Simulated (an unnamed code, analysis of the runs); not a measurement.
# From contact to tunnelling in a linear Ni chain, part 4 of 4

Wanted: the passage from contact to tunnelling in a linear Ni chain.

unnamed code; DFT PBE, plane waves, PAW; relaxation of a chain's period (the session's first sound run).

So far, conductance of the junction (G₀): step 4 (the open system, stretch of the bond -0.2 Å, k-mesh 1×1×5) 2.89; step 5 (stretch of the bond 0.3 Å) 2.66; step 7 (stretch of the bond 0.7 Å) 1.65; step 8 (stretch of the bond 1.2 Å) 0.873; step 9 (stretch of the bond 1.8 Å, k-mesh 1×1×4) 0.385.

### 10. Conductance and thermopower from T(E)

This step: Landauer integrals over the computed T(E), interpolated linearly between its energies (analysis of the runs above).

Numbers from this step:

| Quantity | Value |
| --- | --- |
| conductance at 300 K, interpolated from T(E) | 0.3854 G₀ |
| thermopower at 300 K | -2.780 μV/K |
| Lorenz number over L0 | 1.002 |
| spin polarisation of the transmission | 7.737 % |

T(E) held rigid; rough near sharp steps of T(E). Table of conductance at 300 K by shift of the leads' level:

| shift of the leads' level (eV) | conductance at 300 K (G₀) |
| --- | --- |
| -1.65 | 0.108 |
| -1.55 | 0.116 |
| -1.40 | 0.133 |
| -1.30 | 0.160 |
| -1.20 | 0.206 |
| -1.10 | 0.222 |
| -0.95 | 0.208 |
| -0.85 | 0.225 |
| -0.75 | 0.256 |
| -0.65 | 0.280 |
| -0.50 | 0.320 |
| -0.40 | 0.341 |
| -0.30 | 0.355 |
| -0.15 | 0.369 |
| -0.05 | 0.379 |
| 0.05 | 0.393 |
| 0.15 | 0.401 |
| 0.30 | 0.421 |
| 0.40 | 0.439 |
| 0.50 | 0.446 |
| 0.65 | 0.463 |
| 0.75 | 0.477 |
| 0.85 | 0.493 |
| 0.95 | 0.508 |
| 1.10 | 0.532 |
| 1.20 | 0.550 |
| 1.30 | 0.568 |
| 1.40 | 0.587 |
| 1.55 | 0.619 |
| 1.65 | 0.642 |

T(E) held rigid; rough near sharp steps of T(E). Thermopower at 300 K against shift of the leads' level:

shift of the leads' level (eV), thermopower at 300 K (μV/K) and a bar from the least value:
```
    -1.65       -9.8 ##########
    -1.55       -2.3 ######################
    -1.40      -11.7 #######
    -1.30      -15.9 
    -1.20      -15.5 #
    -1.10        3.0 ##############################
    -0.95       -1.5 #######################
    -0.85       -9.1 ###########
    -0.75       -7.7 #############
    -0.65       -6.6 ###############
    -0.50       -5.6 ################
    -0.40       -3.8 ###################
    -0.30       -2.4 ######################
    -0.15       -1.7 #######################
    -0.05       -2.2 ######################
     0.05       -2.5 #####################
     0.15       -1.6 #######################
     0.30       -3.0 #####################
     0.40       -2.3 ######################
     0.50       -1.2 #######################
     0.65       -2.2 ######################
     0.75       -2.3 ######################
     0.85       -2.3 ######################
     0.95       -2.3 ######################
     1.10       -2.3 ######################
     1.20       -2.4 ######################
     1.30       -2.4 #####################
     1.40       -2.5 #####################
     1.55       -2.6 #####################
     1.65       -2.7 #####################
```

The two levels move by half the bias each and T(E) is held rigid. The current from the zero-bias T(E) by bias:

| bias (V) | current from the zero-bias T(E) (μA) |
| --- | --- |
| 0.000 | 0 |
| 0.100 | 2.99 |
| 0.200 | 5.98 |
| 0.300 | 8.97 |
| 0.400 | 12.0 |
| 0.500 | 14.9 |
| 0.600 | 17.9 |
| 0.700 | 21.0 |
| 0.800 | 24.0 |
| 0.900 | 27.0 |
| 1.000 | 30.0 |
| 1.100 | 32.9 |
| 1.200 | 35.9 |
| 1.300 | 38.7 |
| 1.400 | 41.6 |
| 1.500 | 44.5 |
| 1.600 | 47.3 |
| 1.700 | 50.1 |
| 1.800 | 52.9 |
| 1.900 | 55.6 |
| 2.000 | 58.4 |

The thermopower is -2.78 μV/K. The Lorenz ratio is 1.00, where the Wiedemann-Franz law gives 1. Moving the level by up to 0.1 eV either way gives -2.8 to -1.3 μV/K.

### 11. Transmission between the leads, stretch of the bond 2.5 Å, k-mesh 1×1×4

This step: DFT PBE, plane waves, PAW; transmission of a junction in a chain (unnamed code).

The bond is now opened by 2.5 Å, the other bonds kept.

The cell differs from the one that the last finished run ended in (c 30.138 → 30.838 Å).

The input, input.yaml:

```yaml
crystal:
  lattice:
    - [7.5, 0.0, 0.0]
    - [0.0, 7.5, 0.0]
    - [0.0, 0.0, 30.8377794009]
  atoms:
    - { symbol: Ni, position: [0.5, 0.5, 0.0], spin: 1.11 }
    - { symbol: Ni, position: [0.5, 0.5, 0.07068697], spin: 1.11 }
    - { symbol: Ni, position: [0.5, 0.5, 0.14137394], spin: 1.11 }
    - { symbol: Ni, position: [0.5, 0.5, 0.21206091], spin: 1.11 }
    - { symbol: Ni, position: [0.5, 0.5, 0.28274788], spin: 1.11 }
    - { symbol: Ni, position: [0.5, 0.5, 0.35343485], spin: 1.11 }
    - { symbol: Ni, position: [0.5, 0.5, 0.505191211], spin: 1.11 }
    - { symbol: Ni, position: [0.5, 0.5, 0.575878181], spin: 1.11 }
    - { symbol: Ni, position: [0.5, 0.5, 0.64656515], spin: 1.11 }
    - { symbol: Ni, position: [0.5, 0.5, 0.71725212], spin: 1.11 }
    - { symbol: Ni, position: [0.5, 0.5, 0.78793909], spin: 1.11 }
    - { symbol: Ni, position: [0.5, 0.5, 0.85862606], spin: 1.11 }
    - { symbol: Ni, position: [0.5, 0.5, 0.92931303], spin: 1.11 }
magnetization:
  spin_polarized: true
kpoints:
  mp_grid: { grid: [1, 1, 4] }
scf:
  occupations: { method: fermi_dirac, width: 0.05 }
hamiltonian:
  xc: pbe
output:
  transmission:
    e_range: [-2, 2]
    de: 0.035
    kmesh: [1, 1]
    reduced_basis: true
    leads: [[12, 0]]
  dos: { projected: true, e_range: [-4, 3] }
  write_potential: true
  write_density: true
  volumetric_format: npy
```

The run is started by

```console
dft run input.yaml --threads 4 --pin off --max-ram 8192MiB --backend cpu --events-out ev --progress --plain --runs-dir out
```

Numbers of over 12 decimals in the logs are rounded to 6 here.

The program printed:

```text
[...]
Crystal: 13 atoms, lattice volume = 1734.625 Å³
Basis set: ecut = 420 eV, 33943 PW (Γ)
Bands: 150, of which v1, the nominal top of the filled ones, is band 117 counted from 1 (116 counted from 0)
Symmetry: 16 space group operations
[...]
k-points: 3 of 4
[...]
Starting moments: Σ|m| = 14.43 μB on 13 of 13 sites
[...]
filled         : 8.6 meV under the level at which it is neutral
    channels       : 1.000000e0 up, 5.000000e0 down
[...]
junction   : crystal 0 to crystal 0, -1.78 to 26.88 Å
    transmission   : 1.310869e-1 up, 9.466922e-2 down
[...]
conductance    : 1.5633e13 S/m² at 300 K (1.5632e13 on every other energy)
[...]
resistance     : 5.8394e-2 Ω µm² beyond half of each lead's own
[key lines of the parts left out:]
SCF converged after 82 iterations
Magnetization: 15.2909 μB (124.6454 up, 109.3546 down)
Free energy (F): -75879.254528 eV
Fermi energy:    -2.952580 eV
```

Elapsed: 18 min, on 4 threads of Arm Neoverse N1, shared host; peak memory 6.1 GiB.

The conductance is 0.113 G₀, with 1 spin-up and 5 spin-down channels open in the lead. The conductance is 0.29 times that of the last run that gave one. The lead's Hamiltonian steps by 46.4 meV, which the program calls too much for a lead.

### 12. Transmission between the leads, stretch of the bond 3.3 Å, k-mesh 1×1×4

The bond is now opened by 3.3 Å, the other bonds kept.

The cell differs from the one that the last finished run ended in (c 30.838 → 31.638 Å).

input.yaml, the sections that differ from step 11:

```yaml
crystal:
  lattice:
    - [7.5, 0.0, 0.0]
    - [0.0, 7.5, 0.0]
    - [0.0, 0.0, 31.6377794009]
  atoms:
    - { symbol: Ni, position: [0.5, 0.5, 0.0], spin: 1.11 }
    - { symbol: Ni, position: [0.5, 0.5, 0.068899563], spin: 1.11 }
    - { symbol: Ni, position: [0.5, 0.5, 0.137799127], spin: 1.11 }
    - { symbol: Ni, position: [0.5, 0.5, 0.20669869], spin: 1.11 }
    - { symbol: Ni, position: [0.5, 0.5, 0.275598253], spin: 1.11 }
    - { symbol: Ni, position: [0.5, 0.5, 0.344497817], spin: 1.11 }
    - { symbol: Ni, position: [0.5, 0.5, 0.517703057], spin: 1.11 }
    - { symbol: Ni, position: [0.5, 0.5, 0.58660262], spin: 1.11 }
    - { symbol: Ni, position: [0.5, 0.5, 0.655502183], spin: 1.11 }
    - { symbol: Ni, position: [0.5, 0.5, 0.724401747], spin: 1.11 }
    - { symbol: Ni, position: [0.5, 0.5, 0.79330131], spin: 1.11 }
    - { symbol: Ni, position: [0.5, 0.5, 0.862200873], spin: 1.11 }
    - { symbol: Ni, position: [0.5, 0.5, 0.931100437], spin: 1.11 }
# magnetization, kpoints, scf, hamiltonian, output: as in step 11
```

The program printed:

```text
[...]
Crystal: 13 atoms, lattice volume = 1779.625 Å³
Basis set: ecut = 420 eV, 34769 PW (Γ)
Bands: 150, of which v1, the nominal top of the filled ones, is band 117 counted from 1 (116 counted from 0)
Symmetry: 16 space group operations
[...]
k-points: 3 of 4
[...]
Starting moments: Σ|m| = 14.43 μB on 13 of 13 sites
[...]
filled         : 10.2 meV under the level at which it is neutral
    channels       : 1.000000e0 up, 5.000000e0 down
[...]
junction   : crystal 0 to crystal 0, -1.78 to 27.68 Å
    transmission   : 2.773883e-2 up, 1.885040e-2 down
[...]
conductance    : 3.2295e12 S/m² at 300 K (3.2309e12 on every other energy)
[...]
resistance     : 3.0402e-1 Ω µm² beyond half of each lead's own
[key lines of the parts left out:]
SCF converged after 54 iterations
Magnetization: 15.3248 μB (124.6624 up, 109.3376 down)
Free energy (F): -75879.227792 eV
Fermi energy:    -2.981151 eV
```

Wall time 28 min (4 threads); peak memory 6.2 GiB; 1.8 h of CPU time.

Table of transmission by energy, zero at the Fermi level:

| energy (eV) | spin up | spin down |
| --- | --- | --- |
| -2.000 | 4.5e-4 | 7.3e-4 |
| -1.790 | 7.3e-4 | 9.5e-4 |
| -1.615 | 0.00522 | 0.00115 |
| -1.405 | 0.00523 | 0.00149 |
| -1.195 | 0.00868 | 0.00420 |
| -0.985 | 0.0107 | 0.00495 |
| -0.810 | 0.0135 | 0.00764 |
| -0.600 | 0.0187 | 0.0103 |
| -0.390 | 0.0246 | 0.0133 |
| -0.215 | 0.0269 | 0.0152 |
| -0.005 | 0.0277 | 0.0189 |
| 0.205 | 0.0293 | 0.0264 |
| 0.415 | 0.0331 | 0.0385 |
| 0.590 | 0.0385 | 0.0420 |
| 0.800 | 0.0479 | 0.0486 |
| 1.010 | 0.0608 | 0.0550 |
| 1.185 | 0.0742 | 0.0621 |
| 1.395 | 0.0934 | 0.0747 |
| 1.605 | 0.117 | 0.0941 |
| 1.815 | 0.147 | 0.123 |

The conductance is 0.0234 G₀, with 1 spin-up and 5 spin-down channels open in the lead. The conductance is 0.21 times that of the last run that gave one. The lead's Hamiltonian steps by 48.9 meV, which the program calls too much for a lead.

### 13. Transmission, stretch of the bond 4.2 Å, k-mesh 1×1×4

The bond is now opened by 4.2 Å, the other bonds kept.

The cell differs from the one that the last finished run ended in (c 31.638 → 32.538 Å).

input.yaml, the sections that differ from step 12:

```yaml
crystal:
  lattice:
    - [7.5, 0.0, 0.0]
    - [0.0, 7.5, 0.0]
    - [0.0, 0.0, 32.5377794009]
  atoms:
    - { symbol: Ni, position: [0.5, 0.5, 0.0], spin: 1.11 }
    - { symbol: Ni, position: [0.5, 0.5, 0.066993791], spin: 1.11 }
    - { symbol: Ni, position: [0.5, 0.5, 0.133987582], spin: 1.11 }
    - { symbol: Ni, position: [0.5, 0.5, 0.200981372], spin: 1.11 }
    - { symbol: Ni, position: [0.5, 0.5, 0.267975163], spin: 1.11 }
    - { symbol: Ni, position: [0.5, 0.5, 0.334968954], spin: 1.11 }
    - { symbol: Ni, position: [0.5, 0.5, 0.531043465], spin: 1.11 }
    - { symbol: Ni, position: [0.5, 0.5, 0.598037255], spin: 1.11 }
    - { symbol: Ni, position: [0.5, 0.5, 0.665031046], spin: 1.11 }
    - { symbol: Ni, position: [0.5, 0.5, 0.732024837], spin: 1.11 }
    - { symbol: Ni, position: [0.5, 0.5, 0.799018628], spin: 1.11 }
    - { symbol: Ni, position: [0.5, 0.5, 0.866012418], spin: 1.11 }
    - { symbol: Ni, position: [0.5, 0.5, 0.933006209], spin: 1.11 }
# magnetization, kpoints, scf, hamiltonian, output: as in step 12
```

The program printed:

```text
[...]
Crystal: 13 atoms, lattice volume = 1830.250 Å³
Basis set: ecut = 420 eV, 35781 PW (Γ)
Bands: 150, of which v1, the nominal top of the filled ones, is band 117 counted from 1 (116 counted from 0)
Symmetry: 16 space group operations
[...]
k-points: 3 of 4
[...]
Starting moments: Σ|m| = 14.43 μB on 13 of 13 sites
[...]
filled         : 10.6 meV under the level at which it is neutral
    channels       : 1.000000e0 up, 5.000000e0 down
[...]
junction   : crystal 0 to crystal 0, -1.78 to 28.58 Å
    transmission   : 4.462532e-3 up, 2.941043e-3 down
[...]
conductance    : 5.1402e11 S/m² at 300 K (5.1438e11 on every other energy)
[...]
resistance     : 1.9398e0 Ω µm² beyond half of each lead's own
[key lines of the parts left out:]
SCF converged after 76 iterations
Magnetization: 15.3306 μB (124.6653 up, 109.3347 down)
Free energy (F): -75879.222119 eV
Fermi energy:    -3.014429 eV
```

The job ended after 19 min (4 threads; peak memory 6.4 GiB; 74 min of CPU time).

The conductance is 0.00373 G₀, with 1 spin-up and 5 spin-down channels open in the lead. The conductance is 0.16 times that of the last run that gave one. The lead's Hamiltonian steps by 49.4 meV, which the program calls too much for a lead.

### 14. The series together

Times are for 4 threads of Arm Neoverse N1, shared host. Results by setting:

| no. | stretch of the bond (Å) | conductance at 300 K (G₀) | time | memory (GiB) |
| --- | --- | --- | --- | --- |
| 1 | -0.2 | 2.893 | 6.4 min | 5.0 |
| 2 | 0.3 | 2.661 | 7.1 min | 5.0 |
| 3 | 0.7 | 1.647 | 7.6 min | 5.1 |
| 4 | 1.2 | 0.8734 | 7.6 min | 5.2 |
| 5 | 1.8 | 0.3853 | 29 min | 6.0 |
| 6 | 2.5 | 0.1135 | 18 min | 6.1 |
| 7 | 3.3 | 0.02345 | 28 min | 6.2 |
| 8 | 4.2 | 0.003732 | 19 min | 6.4 |

The runs together, line spin up. Table of transmission, spin up by energy, zero at the Fermi level:

| energy (eV) | -0.2 | 0.3 | 1.2 | 1.8 | 3.3 | 4.2 |
| --- | --- | --- | --- | --- | --- | --- |
| -2.0000 | 2.56 | 2.06 | 0.180 | 0.0322 | 4.5e-4 | 3.8e-5 |
| -1.7550 | 4.05 | 3.22 | 0.844 | 0.255 | 0.00188 | 1.7e-4 |
| -1.5100 | 4.56 | 3.80 | 0.638 | 0.175 | 0.00459 | 5.1e-4 |
| -1.2650 | 5.18 | 4.00 | 0.888 | 0.253 | 0.00739 | 8.5e-4 |
| -1.1250 | 4.83 | 4.39 | 1.04 | 0.299 | 0.00987 | 0.00120 |
| -1.0550 | 4.90 | 4.50 | 0.946 | 0.290 | 0.0105 | 0.00131 |
| -0.9850 | 4.88 | 4.26 | 0.774 | 0.268 | 0.0107 | 0.00137 |
| -0.7400 | 2.44 | 2.04 | 0.714 | 0.311 | 0.0153 | 0.00209 |
| -0.4950 | 0.999 | 0.994 | 0.737 | 0.382 | 0.0220 | 0.00318 |
| -0.2500 | 1.000 | 0.996 | 0.770 | 0.419 | 0.0267 | 0.00406 |
| -0.0050 | 1.000 | 0.996 | 0.765 | 0.414 | 0.0277 | 0.00446 |
| 0.2400 | 1.000 | 0.996 | 0.761 | 0.413 | 0.0297 | 0.00507 |
| 0.4850 | 1.000 | 0.997 | 0.774 | 0.434 | 0.0350 | 0.00635 |
| 0.7650 | 1.000 | 0.998 | 0.805 | 0.483 | 0.0461 | 0.00908 |
| 1.0100 | 1.000 | 0.998 | 0.837 | 0.537 | 0.0608 | 0.0129 |
| 1.2550 | 1.000 | 0.999 | 0.866 | 0.591 | 0.0802 | 0.0186 |
| 1.5000 | 0.999 | 1.000 | 0.892 | 0.644 | 0.105 | 0.0265 |
| 1.7450 | 0.999 | 1.000 | 0.915 | 0.695 | 0.136 | 0.0382 |

### 15. Fit

This step: exponential fit of the tunnelling conductance (analysis of the runs above).

A straight line through the logarithm tests for exponential decay.

The conductance of the junction by stretch of one bond:

| stretch of one bond (Å) | conductance of the junction (G₀) |
| --- | --- |
| 1.800 | 0.385 |
| 2.500 | 0.113 |
| 3.300 | 0.0234 |
| 4.200 | 0.00373 |

Least-squares line through the logarithm of the conductance of the junction (ln values against stretch of one bond). The fit:

| slope | intercept | r.m.s. residual | points |
| --- | --- | --- | --- |
| -1.94 | 2.603 | 0.05797 | 4 |

By hand, from the two widest gaps: β = ln(0.0234 / 0.00373) / 0.9 Å = 2.04 per Å. With G ∝ exp(−2κd), κ = 1.021 Å⁻¹, and a flat barrier of ħ²κ²/2m = 3.81 eV·Å² × κ² = 3.97 eV would give it.

### 16. A varied input

This step: DFT PBE, plane waves, PAW; transmission of a junction in a chain; changed: basis.ecutwfc = "18.4 Ry", kpoints.mp_grid.grid = [1, 1, 2], basis.xc_grid = 3 (unnamed code).

The atoms of the transmission run (1.2 Å) are kept and the input is varied, to see whether the result depends on it.

input.yaml, the sections that differ from step 13:

```yaml
crystal:
  lattice:
    - [7.5, 0.0, 0.0]
    - [0.0, 7.5, 0.0]
    - [0.0, 0.0, 29.5377794009]
  atoms:
    - { symbol: Ni, position: [0.5, 0.5, 0.0], spin: 1.11 }
    - { symbol: Ni, position: [0.5, 0.5, 0.073798005], spin: 1.11 }
    - { symbol: Ni, position: [0.5, 0.5, 0.14759601], spin: 1.11 }
    - { symbol: Ni, position: [0.5, 0.5, 0.221394014], spin: 1.11 }
    - { symbol: Ni, position: [0.5, 0.5, 0.295192019], spin: 1.11 }
    - { symbol: Ni, position: [0.5, 0.5, 0.368990024], spin: 1.11 }
    - { symbol: Ni, position: [0.5, 0.5, 0.483413967], spin: 1.11 }
    - { symbol: Ni, position: [0.5, 0.5, 0.557211971], spin: 1.11 }
    - { symbol: Ni, position: [0.5, 0.5, 0.631009976], spin: 1.11 }
    - { symbol: Ni, position: [0.5, 0.5, 0.704807981], spin: 1.11 }
    - { symbol: Ni, position: [0.5, 0.5, 0.778605986], spin: 1.11 }
    - { symbol: Ni, position: [0.5, 0.5, 0.85240399], spin: 1.11 }
    - { symbol: Ni, position: [0.5, 0.5, 0.926201995], spin: 1.11 }
kpoints:
  mp_grid: { grid: [1, 1, 2] }
basis:
  ecutwfc: "18.4 Ry"
  xc_grid: 3
# magnetization, scf, hamiltonian, output: as in step 13
```

The program printed:

```text
Warning: basis.ecutwfc = 250.344753 eV is below the records' recommended 420 eV, and the density's cutoff is lower with it unless basis.ecutrho_ratio is high enough to keep the records' density cutoff: compare with a run at a higher cutoff
[...]
Crystal: 13 atoms, lattice volume = 1661.500 Å³
Basis set: ecut = 250.344753 eV, 15009 PW (Γ), exchange–correlation on 120×120×480 points (27 copies of the dense FFT grid, shifted against one another)
Bands: 150, of which v1, the nominal top of the filled ones, is band 117 counted from 1 (116 counted from 0)
Symmetry: 16 space group operations
[...]
k-points: 2
[...]
Starting moments: Σ|m| = 14.43 μB on 13 of 13 sites
[...]
SCF iter   1: F=—  HF=-75833.950831 eV  |F-HF|=—  |Δ(HF+E_count)|=         —  Δρ=2.39e-2 (↑2.39e-2 ↓1.03e-2)  dr2=1.66e1  dr2_m=2.16e0  M=17.015 μB ∫|m|=17.423 μB  β_m=0.30  ethr=3.10e-3  ⟨swp⟩=7.0  Hψ=2433  notcnv=0  defer=10
[...]
SCF iter  21: F=-75851.537323 eV  HF=-75851.537323 eV  |F-HF|=1.84e-8  |Δ(HF+E_count)|=   2.15e-9  Δρ=1.09e-6 (↑1.17e-7 ↓1.09e-6)  dr2=2.13e-8  dr2_m=4.37e-9  M=14.690 μB ∫|m|=15.560 μB  ethr=1.49e-12  ⟨swp⟩=12.2  Hψ=2489  notcnv=0
SCF 1 converged in 21 iterations: F = -75851.537323 eV  dr2 = 2.13e-8
[...]
transmission: 58 of 348 steps passed
transmission: 87 of 348 steps passed
[...]
transmission: 348 of 348 steps passed
Symmetry: 8 space group operations
[...]
SCF iter   4: F=—  HF=-75851.537316 eV  |F-HF|=—  |Δ(HF+E_count)|=   5.58e-3  Δρ=1.38e-4 (↑4.74e-6 ↓1.38e-4)  dr2=5.06e-4  dr2_m=7.25e-5  M=14.689 μB ∫|m|=15.559 μB  ethr=4.27e-7  ⟨swp⟩=1.0  Hψ=1231  notcnv=0
[...]
SCF converged after 21 iterations
Magnetization: 14.6897 μB (124.3448 up, 109.6552 down)
Absolute magnetization: 15.5617 μB (∫|ρ↑−ρ↓|, with the PAW one-centre terms)
[...]
Per-site moments (μB) at R_I (Å): [(1.063534, 0.899180), (1.069791, 0.899180), (1.053984, 0.899180), (1.079017, 0.899180), (1.100450, 0.899180), (1.071328, 0.899180), (1.071328, 0.899180), (1.100450, 0.899180), (1.079017, 0.899180), (1.053984, 0.899180), (1.069791, 0.899180), (1.063534, 0.899180), (1.077609, 0.899180)]
Free energy (F): -75851.537323 eV
[...]
Internal energy: -75851.206121 eV  (E = F + TS)
E sigma→0 (E₀):  -75851.371722 eV
Entropy (-TS):   -0.331202 eV (-25.477 meV/atom)
Fermi energy:    -2.907924 eV
[...]
--- Band table (eV) ---
  k-point 0 ↑: bands = [... 113 lower, -3.8212, -3.8005, -3.7873, -3.7848, -3.7707, -3.7707, -3.7228, -3.6324, ... 29 higher]
  k-point 1 ↑: bands = [... 113 lower, -3.8124, -3.8110, -3.7855, -3.7808, -3.7789, -3.7262, -3.7262, -3.7151, ... 29 higher]
  k-point 0 ↓: bands = [... 113 lower, -2.8192, -2.8047, -2.7828, -2.7123, -2.7123, -2.6169, -2.5634, -2.5634, ... 29 higher]
  k-point 1 ↓: bands = [... 113 lower, -2.8098, -2.8002, -2.7639, -2.7639, -2.7453, -2.6625, -2.6263, -2.5458, ... 29 higher]
--- Transmission ---
  basis      : 293 plane waves across, 29 finite elements along
  points     : 1, standing for a mesh of 1 x 1
[...]
filled         : 118.7 meV over the level at which it is neutral
    channels       : 1.000000e0 up, 5.000000e0 down
[...]
junction   : crystal 0 to crystal 0, -1.78 to 25.58 Å
    transmission   : 7.446016e-1 up, 9.933043e-1 down
[...]
conductance    : 1.2120e14 S/m² at 300 K (1.2128e14 on every other energy)
[...]
resistance     : 3.4367e-3 Ω µm² beyond half of each lead's own
```

The job ended after 5.5 min (4 threads; peak memory 2.4 GiB; 20 min of CPU time).

The run finished with changed settings (basis.ecutwfc = "18.4 Ry", kpoints.mp_grid.grid = [1, 1, 2] and basis.xc_grid = 3); it serves as a test.

### 17. Summary of results

```
conductance, bond stretched by -0.2 Å      : 2.89 G₀
conductance, bond stretched by 0.3 Å       : 2.66 G₀
conductance, bond stretched by 0.7 Å       : 1.65 G₀
conductance, bond stretched by 1.2 Å       : 0.873 G₀
conductance, bond stretched by 1.8 Å       : 0.385 G₀
conductance, bond stretched by 2.5 Å       : 0.113 G₀
conductance, bond stretched by 3.3 Å       : 0.0234 G₀
conductance, bond stretched by 4.2 Å       : 0.00373 G₀
mean slope of −ln G over the 4 widest gaps : 1.94 per Å, one decade in 1.19 Å
```

**Reading.** The conductance falls from 2.89 G₀ to 0.00373 G₀ as the bond goes from -0.2 to 4.2 Å of stretch. The fit over the 4 widest gaps begins near contact or bends, so its slope of 1.94 per Å is a mean and no vacuum decay constant. The other bonds were kept at the relaxed length, so the jump to contact of a real chain is absent. Transport is coherent and elastic here: the atoms are frozen, so scattering by vibrations plays no part. No search over magnetic orders was made; another may lie lower. In 4 runs the program finds the step of the lead's Hamiltonian too large, so longer leads may change the transmission. For the perfect chain only parallel moments were started; its antiparallel and spiral orders were not tested. The lead's cell of one atom keeps the chain straight and evenly spaced; a zigzag or dimerised form may lie lower.

[Logs are printed without paths, hosts, clocks, repeated set-up lines and the standing remarks that a program may print on its own settings, such as how far it seeks lower states.]

[Hosts, paths, dates, database ids (printed as entryN), source tags and the programs' standing remarks are cut or masked in the printed files.]
